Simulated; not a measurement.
# How strongly the parts of a frame of ionic liquid ethylammonium methanesulfonate on Au(111) from 450 K (112 atoms) bind, part 2 of 3

How much energy holds the two parts of a frame of ionic liquid ethylammonium methanesulfonate on Au(111) from 450 K (112 atoms) together and how much does it hang on the functional?

Kohn-Sham DFT, r2SCAN+D3(BJ), PAW (set soft_2), plane waves.

The cell: 36 Au, 12 C, 4 N, 44 H, 4 S and 12 O. The network of contacts between molecules at the start is that of the classical potential that made the cell. The levels lack spin–orbit coupling. The liquid is relaxed first.

So far. Step 2 (Single point at the start): The r.m.s. force at the start is 0.94 eV/Å. Step 3 (Relaxation): The relaxation converged after 22 steps, 6.65 eV below its start, with a largest force component of 0.10 eV/Å.

## Step 4: Single point at the relaxed geometry

One more single point at the end of the walk gives the fuller output and checks the residual forces.

Contents of input.yaml:

```yaml
crystal:
  lattice:
    - [8.65499, 0.0, 0.0]
    - [0.0, 9.99392, 0.0]
    - [0.0, 0.0, 16.06857]
  atoms:
    - { symbol: Au, position: [0.1726, 0.07944, 0.99433] }
    - { symbol: Au, position: [0.50608, 0.07983, 0.99521] }
    - { symbol: Au, position: [0.83922, 0.08197, 0.99935] }
    - { symbol: Au, position: [0.00555, 0.32965, 0.99841] }
    - { symbol: Au, position: [0.33842, 0.32882, 0.99448] }
    - { symbol: Au, position: [0.67136, 0.32908, 0.99827] }
    [... 100 atom lines left out ...]
    - { symbol: O, position: [0.72029, 0.82322, 0.63554] }
    - { symbol: O, position: [0.94294, 0.67804, 0.64668] }
    - { symbol: O, position: [0.68844, 0.58047, 0.6261] }
    - { symbol: H, position: [0.89969, 0.77818, 0.48619] }
    - { symbol: H, position: [0.85082, 0.60398, 0.47975] }
    - { symbol: H, position: [0.70254, 0.72833, 0.47274] }
kpoints:
  mp_grid: { grid: [2, 2, 1] }
hamiltonian:
  xc: r2scan
  dispersion: d3bj
scf:
  occupations: { method: fermi_dirac, width: 0.025 }
output:
  forces: true
  stress: true
  populations: true
  dos:
    method: { smearing: { sigma: 0.08 } }
    de: 0.1
    projected:
      site_lists:
        Au: [Au]
        C: [C]
        H: [H]
        "N": ["N"]
        O: [O]
        solid: [0, 1, 2, 3, 4, 5, 6, 7, 8, 9, 10, 11, 12, 13, 14, 15, 16, 17, 18, 19, 20, 21, 22, 23, 24, 25, 26, 27, 28, 29, 30, 31, 32, 33, 34, 35]
        liquid: [36, 37, 38, 39, 40, 41, 42, 43, 44, 45, 46, 47, 48, 49, 50, 51, 52, 53, 54, 55, 56, 57, 58, 59, 60, 61, 62, 63, 64, 65, 66, 67, 68, 69, 70, 71, 72, 73, 74, 75, 76, 77, 78, 79, 80, 81, 82, 83, 84, 85, 86, 87, 88, 89, 90, 91, 92, 93, 94, 95, 96, 97, 98, 99, 100, 101, 102, 103, 104, 105, 106, 107, 108, 109, 110, 111]
  eigenvalues: true
  write_density: true
  write_potential: true
  volumetric_format: npy
```

Run with:

```bash
$ dft run input.yaml --threads 4 --pin off --max-ram 15872MiB --backend cpu --events-out ev --progress --plain --runs-dir out
```

Numbers of over 12 decimals in the logs are rounded to 6 here.

Output:

```text
[...]
Crystal: 112 atoms, lattice volume = 1389.888 Å³
Basis set: ecut = 500 eV, 35309 PW (Γ), exchange–correlation on 256×300×480 points (64 copies of the dense FFT grid, shifted against one another)
Bands: 558, of which v1, the nominal top of the filled ones, is band 446 counted from 1 (445 counted from 0)
Symmetry: 1 space group operations
[...]
k-points: 4
[...]
SCF iter   1: F=—  HF=-489605.359392 eV  |F-HF|=—  |Δ(HF+E_count)|=         —  Δρ=1.14e-2  dr2=3.06e0  dr2_τ=5.75e0  ethr=1.77e-3  ⟨swp⟩=5.5  Hψ=8648  notcnv=0  defer=296
[...]
SCF iter  16: F=-489603.807117 eV  HF=-489603.807117 eV  |F-HF|=1.99e-8  |Δ(HF+E_count)|=   6.29e-9  Δρ=1.39e-6  dr2=4.50e-8  dr2_τ=1.41e-9  ethr=1.12e-11  ⟨swp⟩=20.2  Hψ=19159  notcnv=0
SCF 1 converged in 16 iterations: F = -489603.807117 eV  dr2 = 4.50e-8
[...]
SCF converged after 16 iterations
Free energy (F): -489603.807117 eV
[...]
Internal energy: -489603.753250 eV  (E = F + TS)
E sigma→0 (E₀):  -489603.780183 eV
Entropy (-TS):   -0.053867 eV (-0.481 meV/atom)
Fermi energy:    9.598145 eV
[...]
--- Forces (eV/Å), atoms counted from 1 ---
  atom   1  Au    -0.00100694     0.00116933     0.00427811
  atom   2  Au     0.00014444     0.00071098     0.00453831
  atom   3  Au     0.00456481    -0.00176702     0.00315533
  atom   4  Au    -0.00030206    -0.00033082    -0.00158325
  atom   5  Au     0.00132804    -0.00029580     0.00306254
  atom   6  Au     0.00156217    -0.00040244     0.00189706
  atom   7  Au     0.00558278    -0.00203205     0.00038293
  atom   8  Au    -0.00246557    -0.00118817    -0.00199979
  atom   9  Au     0.00517896    -0.00286592    -0.00915869
  atom  10  Au     0.00025081     0.00238921     0.00148725
  atom  11  Au     0.00142660    -0.00146397     0.00318286
  atom  12  Au     0.00062329    -0.00115842     0.00227305
  atom  13  Au     0.00357673    -0.00151109    -0.00614502
  atom  14  Au    -0.00080279     0.00660926    -0.00095859
[...]
atom 111  H     -0.00321095     0.00550992     0.00335950
  atom 112  H      0.00289835    -0.00220348     0.00202798
  max |Σ_I F_I| component: 2.41e-4 eV/Å
--- Stress (GPa, compression-positive) ---
       -3.897005       0.099191      -0.066567
        0.099191      -3.681869       0.046481
       -0.066567       0.046482       0.496917
  P = ⅓ Tr σ = -2.3607 GPa (-23.607 kbar)
--- Band table (eV) ---
[...]
--- Löwdin populations: 112 sites ---
  site symbol       q [e]
     0     Au     18.9185
     1     Au     18.9059
     2     Au     18.9011
[...]
111      H      0.7912
  spilling = 0.008453 (of n_electrons = 892.000000)
```

The job ended after 6.6 min (4 threads of Arm Neoverse V1, shared host; peak memory 11 GiB; 26 min of CPU time).

Read from the output:

- free energy: -489603.8071 eV
- free energy per atom: -4371.4626 eV/atom
- SCF cycles: 16
- pressure: -2.361 GPa
- r.m.s. force component: 0.01721 eV/Å
- longest force: 0.1491 eV/Å
- Fermi energy: 9.598 eV
- levels partly filled by over 2 per cent: 7
- spilling of the projection: 0.008453

Löwdin charges by element and coordination (they lack the spilled electrons, 0.067 e an atom on average):

```tsv
element	coordination	atoms	mean charge (e)	spread	least	most
Au	all	36	0.113	0.0323	0.0636	0.210
Au	9	24	0.0986	0.0297	0.0636	0.210
Au	12	12	0.142	0.0085	0.130	0.154
C	all	12	-0.422	0.217	-0.679	-0.138
H	all	44	0.235	0.0681	0.162	0.361
N	all	4	-0.360	0.0092	-0.372	-0.351
O	all	12	-0.825	0.0097	-0.841	-0.811
S	all	4	2.38	0.003	2.37	2.38
```

By region:

```tsv
region	atoms	mean length of the force (eV/Å)
solid	36	0.006
liquid	76	0.026
```

States in the cell by windows of 1 eV, zero at the Fermi level; the larger projections on atomic orbitals stand beside the total:

```tsv
from (eV)	to (eV)	total	solid	Au d	liquid	Au s	O p	C p
-10	-9	11.9	0.5	0.0	11.2	0.5	0.8	1.5
-9	-8	16.2	4.0	0.2	11.9	3.8	3.2	3.2
-8	-7	33.0	10.3	3.9	22.2	6.3	6.8	5.8
-7	-6	73.3	53.0	43.9	19.8	9.0	3.3	9.3
-6	-5	76.3	57.6	55.2	18.0	2.3	2.3	9.5
-5	-4	108.8	86.4	83.7	21.1	2.5	12.8	4.1
-4	-3	100.3	78.4	74.9	20.4	3.5	16.4	2.4
-3	-2	93.7	82.1	79.1	11.0	3.0	10.0	0.6
-2	-1	12.0	10.8	7.5	0.9	3.3	0.8	0.1
-1	0	9.7	8.7	3.5	0.3	5.1	0.1	0.1
0	1	14.0	10.4	3.1	0.3	7.3	0.1	0.1
1	2	11.8	6.0	1.3	0.4	4.6	0.0	0.1
2	3	8.7	4.1	0.7	0.4	3.4	0.0	0.1
3	4	13.8	8.4	0.9	0.7	7.5	0.0	0.1
4	5	15.7	2.8	0.4	4.0	2.4	0.1	0.6
```

The curve was stored every 0.10 eV, coarse against its broadening of 0.08 eV, so these counts are rough.

Between -26 and -10 eV lie 69 more states.

The stored curve holds about 604 of the 892 electrons; the rest, give or take the few that broadening carries across the Fermi level, lie in deeper levels below its range.

Not all projections were asked for or kept, so they needn't add up to the total.

The levels nearest the highest filled one (over half full), pooled over k-points and spins:

```tsv
level less the highest filled one (eV)	occupation
-0.506	2
-0.200	2.00
-0.144	1.99
-0.0123	1.29
-0.0042	1.14
0	1.06
0.0093	0.872
0.0114	0.83
0.0173	0.718
0.096	0.047
0.112	0.025
0.117	0.021
```

Planar average of the electrostatic potential energy along the normal, with the Fermi level as zero, after a running mean with a triangular window 4 Å wide at its base:

```tsv
height (Å)	potential energy (eV)
0.0	-7.66
0.4	-8.04
0.9	-8.03
1.3	-8.08
1.9	-8.32
2.3	-8.44
2.7	-8.41
3.2	-8.18
3.6	-8.08
4.2	-8.09
4.6	-7.94
5.0	-7.20
5.5	-5.10
5.9	-3.11
6.4	-0.93
6.8	-0.11
7.2	-0.12
7.8	-0.96
8.2	-1.56
8.7	-1.81
9.1	-1.68
9.5	-1.42
10.0	-1.09
10.4	-1.08
11.0	-1.42
11.4	-1.70
11.8	-1.91
12.3	-1.80
12.7	-1.22
13.3	-0.05
13.7	0.51
14.1	0.32
14.6	-1.31
15.0	-3.29
15.5	-6.01
15.9	-7.38
```

Valence density in the cb plane at fractional x = 0.487, with atoms of Au and N and H and O within 0.2 Å of it. It is the smooth field of the valence electrons, not physical close to the nuclei.

Values in units of 1e0 e/Å³, 13 rows by 16 columns, each cell a mean:
```
0.3 1.3 6.4 0.8 0.3 0.2 0.1 0.3 0.0 0.0 0.4 0.8 1.3 0.5 0.1 0.3
0.2 1.5 7.3 0.9 0.3 0.2 0.1 0.1 0.0 0.0 0.0 0.2 1.0 0.2 0.0 0.2
0.2 0.2 0.7 0.3 3.3 2.0 0.1 0.0 0.0 0.0 0.0 0.2 1.2 0.2 0.0 0.2
0.2 0.1 0.2 0.4 7.0 4.2 0.1 0.0 0.0 0.0 0.0 0.1 0.3 0.1 0.0 0.2
2.9 0.2 0.3 0.2 1.3 0.8 0.1 0.2 0.2 0.1 0.0 0.1 0.1 0.0 0.1 2.4
6.4 0.3 0.2 0.1 0.2 0.2 0.0 0.2 0.4 0.1 0.0 0.7 0.5 0.2 0.1 5.4
1.1 0.6 2.5 0.4 0.3 0.2 0.0 0.3 2.2 0.6 0.0 0.4 0.4 0.1 0.1 0.9
0.2 1.8 9.5 1.2 0.2 0.2 0.0 0.7 1.9 0.6 0.0 0.1 0.2 0.1 0.0 0.2
0.2 0.6 2.9 0.5 1.1 0.8 0.1 0.1 0.2 0.1 0.0 0.2 2.0 0.4 0.0 0.2
0.2 0.1 0.2 0.3 6.6 4.5 0.1 0.0 0.0 0.1 0.0 0.3 4.4 0.8 0.0 0.2
0.7 0.2 0.3 0.3 3.3 2.3 0.1 0.0 0.0 0.1 0.1 0.2 0.5 0.1 0.1 0.7
5.5 0.3 0.2 0.1 0.3 0.2 0.0 0.0 0.0 0.0 0.3 0.8 0.2 0.1 0.1 5.1
3.6 0.3 0.4 0.2 0.2 0.2 0.1 0.1 0.0 0.0 1.3 2.5 1.2 0.6 0.1 3.3
```
Columns run along c (16.1 Å), rows up along b (10.0 Å). Atoms in or near the plane, at fractional coordinates: Au at (0.00, 0.08), Au at (0.00, 0.58), Au at (0.15, 0.41), Au at (0.15, 0.91), Au at (0.30, 0.24), Au at (0.30, 0.74), N at (0.53, 0.46), H at (0.48, 0.41), O at (0.78, 0.28), H at (0.73, 0.55).

Electrostatic potential energy in the cb plane at fractional x = 0.487, with atoms of Au and N and H and O within 0.2 Å of it. With pseudopotentials it is smooth inside the atoms' cores, unlike the true potential.

Ten even steps from '0' (-40 eV) to '9' (15 eV), each cell a mean:
```
88986312589988999999999999998766620278999988
99984000279999999999999999999998865689999999
99984000279999999999999999999999876799999999
89987312589887899999999999999999853589999998
89999877898632379999999999999999864689999998
99999999997300048999999999999999977899999999
99999999997200048999999999999999999999999999
67899988998521268999999999999999999999999986
13799988999876789999889999999999999999999841
00589999999999999999998889999998789999999610
01589999999999999999998889999994178999999620
25898767899988999999986348999997678999999852
88986211589988899999872006899999989999999988
99984000279999999998633017899999999999999999
99984000279999999998636778999999999999999999
89997422589877789999889999999999976799999998
89999877898621268999999999999999830279999998
99999999997300038999999999999999830179999999
99999999998300038999999999999999975699999999
67999988998631368999999999999999999999999986
13799988999877899999999999999988999999999741
00589999999999999999999999999866899999999610
01689999999999999999999999998510577789999610
25898877899988999999999999986300430368999852
```
Columns run along c (16.1 Å; values clipped at the 3rd and 97th percentile), rows up along b (10.0 Å). Atoms in or near the plane, at fractional coordinates: Au at (0.00, 0.08), Au at (0.00, 0.58), Au at (0.15, 0.41), Au at (0.15, 0.91), Au at (0.30, 0.24), Au at (0.30, 0.74), N at (0.53, 0.46), H at (0.48, 0.41), O at (0.78, 0.28), H at (0.73, 0.55).

7 levels are partly filled, by over 2 % (on the run's k-points): no clear gap opens at this level. Mean Löwdin charges: Au +0.11, C -0.42, H +0.24, N -0.36, O -0.82, S +2.38 e (they miss 0.85 % of the electrons, so they add up to more than the cell's charge).

## Step 5: The lower part alone

The lower part (solid) is solved alone, atoms held, in the same cell.

Contents of input.yaml:

```yaml
crystal:
  lattice:
    - [8.65499, 0.0, 0.0]
    - [0.0, 9.99392, 0.0]
    - [0.0, 0.0, 16.06857]
  atoms:
    - { symbol: Au, position: [0.1726, 0.07944, 0.99433] }
    - { symbol: Au, position: [0.50608, 0.07983, 0.99521] }
    - { symbol: Au, position: [0.83922, 0.08197, 0.99935] }
    - { symbol: Au, position: [0.00555, 0.32965, 0.99841] }
    - { symbol: Au, position: [0.33842, 0.32882, 0.99448] }
    - { symbol: Au, position: [0.67136, 0.32908, 0.99827] }
    [... 24 atom lines left out ...]
    - { symbol: Au, position: [0.00652, 0.49004, 0.30088] }
    - { symbol: Au, position: [0.34103, 0.48811, 0.30123] }
    - { symbol: Au, position: [0.6734, 0.48884, 0.3025] }
    - { symbol: Au, position: [0.17415, 0.73699, 0.29852] }
    - { symbol: Au, position: [0.50796, 0.73555, 0.29747] }
    - { symbol: Au, position: [0.84135, 0.73947, 0.29739] }
kpoints:
  mp_grid: { grid: [2, 2, 1] }
hamiltonian:
  xc: r2scan
  dispersion: d3bj
scf:
  occupations: { method: fermi_dirac, width: 0.025 }
output:
  forces: true
  eigenvalues: true
  write_density: true
  write_potential: true
  volumetric_format: npy
```

Output:

```text
[...]
Crystal: 36 atoms, lattice volume = 1389.888 Å³
Basis set: ecut = 500 eV, 35309 PW (Γ), exchange–correlation on 256×300×480 points (64 copies of the dense FFT grid, shifted against one another)
Bands: 411, of which v1, the nominal top of the filled ones, is band 342 counted from 1 (341 counted from 0)
Symmetry: 1 space group operations
[...]
k-points: 4
[...]
SCF iter   1: F=—  HF=-473884.142416 eV  |F-HF|=—  |Δ(HF+E_count)|=         —  Δρ=1.00e-2  dr2=1.67e0  dr2_τ=1.32e-1  ethr=1.77e-3  ⟨swp⟩=7.2  Hψ=6442  notcnv=0  defer=95
[...]
SCF iter  12: F=-473884.002342 eV  HF=-473884.002342 eV  |F-HF|=1.70e-7  |Δ(HF+E_count)|=   6.74e-8  Δρ=1.20e-6  dr2=4.25e-8  dr2_τ=1.88e-9  ethr=1.46e-11  ⟨swp⟩=20.5  Hψ=14496  notcnv=0
SCF 1 converged in 12 iterations: F = -473884.002342 eV  dr2 = 4.25e-8
[...]
WARN: The output density's exchange-correlation potential varies sharply where the density is thin. Do not read a vacuum level from v_tot or v_xc, or from such a field of the output density. On a cell that repeats whose density bears no net charge and no dipole along the vacuum's axis use v_es (v_loc + v_h of the components); [...]
SCF converged after 12 iterations
Free energy (F): -473884.002342 eV
[...]
Internal energy: -473883.947958 eV  (E = F + TS)
E sigma→0 (E₀):  -473883.975150 eV
Entropy (-TS):   -0.054383 eV (-1.511 meV/atom)
Fermi energy:    6.254317 eV
[...]
--- Forces (eV/Å), atoms counted from 1 ---
  atom   1  Au    -0.01227155     0.03257639     0.06523557
  atom   2  Au    -0.00382674     0.00080545     0.01484814
  atom   3  Au     0.01657528    -0.05142946    -0.10233203
  atom   4  Au    -0.00482459     0.05192845    -0.01232604
  atom   5  Au     0.00433692     0.02135996     0.05663400
  atom   6  Au     0.03048616     0.08838996    -0.01459332
  atom   7  Au    -0.00909756    -0.01768372     0.03142160
  atom   8  Au     0.03566948    -0.01315123    -0.01554651
  atom   9  Au    -0.03265195    -0.10294399    -0.22379013
  atom  10  Au    -0.01754552     0.00458826     0.05522821
  atom  11  Au     0.03135995    -0.02626946     0.00163815
  atom  12  Au    -0.00428139     0.00514808     0.04672372
  atom  13  Au     0.01734831     0.00090825    -0.05632583
  atom  14  Au    -0.00149135     0.06207874    -0.06415965
[...]
atom  35  Au    -0.05142639     0.12884373     0.04330942
  atom  36  Au    -0.00820157    -0.00753095     0.07411392
  max |Σ_I F_I| component: 2.60e-4 eV/Å
--- Band table (eV) ---
[...]
```

It took 3.1 min on 4 threads; peak memory 11 GiB.

The program notes that the exchange-correlation potential is rough where the density is thin.

## Step 6: The upper part alone

The upper part (liquid) is solved alone in the same way.

input.yaml, the sections that differ from step 5:

```yaml
crystal:
  lattice:
    - [8.65499, 0.0, 0.0]
    - [0.0, 9.99392, 0.0]
    - [0.0, 0.0, 16.06857]
  atoms:
    - { symbol: C, position: [0.86212, 0.01923, 0.78806] }
    - { symbol: C, position: [0.0284, 0.00191, 0.76229] }
    - { symbol: "N", position: [0.0348, 0.95063, 0.67556] }
    - { symbol: H, position: [0.80396, 0.08757, 0.74553] }
    - { symbol: H, position: [0.85632, 0.06226, 0.85048] }
    - { symbol: H, position: [0.80174, 0.92343, 0.78959] }
    [... 64 atom lines left out ...]
    - { symbol: O, position: [0.72029, 0.82322, 0.63554] }
    - { symbol: O, position: [0.94294, 0.67804, 0.64668] }
    - { symbol: O, position: [0.68844, 0.58047, 0.6261] }
    - { symbol: H, position: [0.89969, 0.77818, 0.48619] }
    - { symbol: H, position: [0.85082, 0.60398, 0.47975] }
    - { symbol: H, position: [0.70254, 0.72833, 0.47274] }
# kpoints, hamiltonian, scf, output: as in step 5
```

Output:

```text
[...]
Crystal: 76 atoms, lattice volume = 1389.888 Å³
Basis set: ecut = 500 eV, 35309 PW (Γ), exchange–correlation on 256×300×480 points (64 copies of the dense FFT grid, shifted against one another)
Bands: 180, of which v1, the nominal top of the filled ones, is band 104 counted from 1 (103 counted from 0)
Symmetry: 1 space group operations
[...]
k-points: 4
[...]
SCF iter   1: F=—  HF=-15717.421214 eV  |F-HF|=—  |Δ(HF+E_count)|=         —  Δρ=6.08e-3  dr2=6.32e-1  dr2_τ=5.53e0  ethr=1.77e-3  ⟨swp⟩=6.8  Hψ=3528  notcnv=0  defer=225
[...]
SCF iter   8: F=—  HF=-15716.394512 eV  |F-HF|=—  |Δ(HF+E_count)|=   4.73e-6  Δρ=4.98e-6  dr2=2.71e-7  dr2_τ=4.76e-8  ethr=8.88e-10  ⟨swp⟩=2.0  Hψ=847  notcnv=0  defer=277
SCF iter   9: F=-15716.394512 eV  HF=-15716.394512 eV  |F-HF|=1.65e-8  |Δ(HF+E_count)|=   4.36e-7  Δρ=2.10e-6  dr2=4.82e-8  dr2_τ=8.26e-9  ethr=4.81e-11  ⟨swp⟩=24.5  Hψ=7656  notcnv=0
SCF 1 converged in 9 iterations: F = -15716.394512 eV  dr2 = 4.82e-8
[...]
SCF converged after 9 iterations
Free energy (F): -15716.394512 eV
[...]
Internal energy: -15716.394512 eV  (E = F + TS)
E sigma→0 (E₀):  -15716.394512 eV
Fermi energy:    -0.354584 eV
[...]
Σ components = -15716.394512   (vs F -15716.394512, Δ=0.00e0)
--- Forces (eV/Å), atoms counted from 1 ---
  atom   1  C     -0.07722688     0.07496681     0.42931854
  atom   2  C      0.06089921    -0.02985868    -0.10285397
  atom   3  N     -0.14479531    -0.00649361     0.13878347
  atom   4  H      0.01857503    -0.03874211     0.00989245
[...]
atom  76  H      0.01889319     0.03508266     0.03540542
  max |Σ_I F_I| component: 1.92e-4 eV/Å
--- Band table (eV) ---
[...]
```

The job ended after 76 s (4 threads; peak memory 7.3 GiB).

The whole (-489603.807 eV) less the lower (-473884.002 eV) and the upper part (-15716.395 eV) leaves -3.410 eV.

## Step 7: Whole cell, PBE+D4

The three cells are solved again with another functional, at the same geometry, to see how much of the binding hangs on it.

This step: Kohn-Sham DFT, PBE+D4, PAW (set soft_2), plane waves.

input.yaml, the sections that differ from step 6:

```yaml
crystal:
  lattice:
    - [8.65499, 0.0, 0.0]
    - [0.0, 9.99392, 0.0]
    - [0.0, 0.0, 16.06857]
  atoms:
    [... the 112 atom lines of step 4 ...]
hamiltonian:
  xc: pbe
  dispersion: d4
output:
  forces: true
# kpoints, scf: as in step 6
```

Output:

```text
[...]
Crystal: 112 atoms, lattice volume = 1389.888 Å³
Basis set: ecut = 420 eV, 27165 PW (Γ), exchange–correlation on 120×144×216 points (8 copies of the dense FFT grid, shifted against one another)
Bands: 558, of which v1, the nominal top of the filled ones, is band 446 counted from 1 (445 counted from 0)
Symmetry: 1 space group operations
[...]
k-points: 4
[...]
SCF iter   1: F=—  HF=-489063.089656 eV  |F-HF|=—  |Δ(HF+E_count)|=         —  Δρ=4.82e-3  dr2=2.26e0  ethr=1.77e-3  ⟨swp⟩=5.0  Hψ=8646  notcnv=0  defer=284
[...]
SCF iter  16: F=-489062.660479 eV  HF=-489062.660479 eV  |F-HF|=4.41e-8  |Δ(HF+E_count)|=   7.45e-9  Δρ=1.17e-6  dr2=5.09e-8  ethr=1.12e-11  ⟨swp⟩=3.0  Hψ=5240  notcnv=0
SCF 1 converged in 16 iterations: F = -489062.660479 eV  dr2 = 5.09e-8
[...]
SCF converged after 16 iterations
Free energy (F): -489062.660479 eV
[...]
Internal energy: -489062.601862 eV  (E = F + TS)
E sigma→0 (E₀):  -489062.631171 eV
Entropy (-TS):   -0.058617 eV (-0.523 meV/atom)
Fermi energy:    9.711727 eV
[...]
--- Forces (eV/Å), atoms counted from 1 ---
  atom   1  Au     0.00024610     0.01422831    -0.00239852
  atom   2  Au     0.00464918     0.00735077    -0.01186223
  atom   3  Au     0.00457426    -0.00660868    -0.02774058
  atom   4  Au    -0.00427868     0.00505204    -0.02173592
  atom   5  Au     0.00446988     0.00494338     0.00892546
  atom   6  Au     0.00551095     0.01470027    -0.02386910
  atom   7  Au     0.00065142    -0.01096780    -0.02637497
  atom   8  Au     0.00263885    -0.00739450    -0.03359280
  atom   9  Au     0.00520051    -0.03117052    -0.03756052
  atom  10  Au    -0.00265876    -0.00826713    -0.01057482
  atom  11  Au     0.00634527    -0.01321272    -0.01575212
  atom  12  Au     0.00082876    -0.00489030    -0.01142802
  atom  13  Au     0.00442837    -0.00172633    -0.01623508
  atom  14  Au     0.00179336     0.01175274    -0.00981748
[...]
atom 111  H      0.05669209    -0.17493983    -0.07704250
  atom 112  H     -0.16970636     0.04285366    -0.10226578
  max |Σ_I F_I| component: 2.93e-4 eV/Å
```

It took 2.4 min on 4 threads; peak memory 11 GiB.

(Continued in part 3 of 3.)

[Logs are printed without paths, hosts, clocks, repeated set-up lines and the standing remarks that a program may print on its own settings, such as how far it seeks lower states.]

[Hosts, paths, dates, database ids (printed as entryN), source tags and the programs' standing remarks are cut or masked in the printed files.]
